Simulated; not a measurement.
## HfS2 monolayer (1T): energy less the reference against strain, fitted and tested on a withheld row

System: HfS2 monolayer (1T), 1 Hf and 2 S in the cell. From the study “HfS2 monolayer (1T): modes against biaxial strain in the plane of the sheet”.

Method: DFT PBE, scalar-relativistic, plane waves, PAW; PAW set soft_1. Settings shared by all rows: cutoff 420 eV, 9×9×1 k-mesh. Spin-orbit coupling is left out, which can matter for the heavy elements here. The starting cell was built on a prototype and not taken from a measurement. Only the zone centre was solved, so an instability at another wavevector cannot show here.

Energies are extrapolated to zero smearing, and E0 is that at rest; the cell is clamped and the atoms are relaxed.

Computed values, one withheld:

| strain (%) | energy less the reference (meV/atom) |
| --- | --- |
| -3 | 21.76 |
| -2 | 9.46 |
| -1 | 2.31 |
| 0 | 0.00 |
| 1 | 2.22 |
| 2 | 8.68 |
| 3 | 19.13 |
| 4 | 33.29 |
| 5 | ? |

**Question.** What energy less the reference should the row at strain = 5 % hold? Fit a suitable law to the other rows.

**Law.** Counted from rest, the energy starts with the square of the strain, and a cubic term holds the first anharmonic part. In symbols, E = c2 x² + c3 x³, x in %, with energy less the reference in meV/atom.

**Fit.** Least squares on 7 rows gives c2 = 2.2721 and c3 = -0.048106.

| strain (%) | computed | fit | computed − fit |
| --- | --- | --- | --- |
| -3 | 21.76 | 21.748 | 0.012 |
| -2 | 9.46 | 9.473 | -0.013 |
| -1 | 2.31 | 2.320 | -0.010 |
| 1 | 2.22 | 2.224 | -0.004 |
| 2 | 8.68 | 8.704 | -0.024 |
| 3 | 19.13 | 19.150 | -0.020 |
| 4 | 33.29 | 33.275 | 0.015 |

The cubic term is negative, so stretching costs less than compression of the same size.

**Prediction.** At strain = 5 % the law predicts 50.789 meV/atom. The computed value is 50.94 meV/atom, 0.151 above the prediction. The row lies beyond the fitted rows, so this is an extrapolation. The miss is 9.9 times the rms residual of the fit, 0.015.

Wall times in the study that this comes from, which may hold more runs than are used here (PBE, HfS2, 3 atoms, k-mesh 9×9×1, cutoff 420 eV), all on 4 threads of Arm Neoverse V2, shared host:

| run | runs | wall time |
| --- | --- | --- |
| cell relaxation | 2 | 6 to 7.9 s each |
| DFPT phonons | 9 | 30 to 48 s each |
| relaxation of atoms | 8 | 5.8 to 7.1 s each |

[Hosts, paths, dates, database ids (printed as entryN), source tags and the programs' standing remarks are cut or masked in the printed files.]
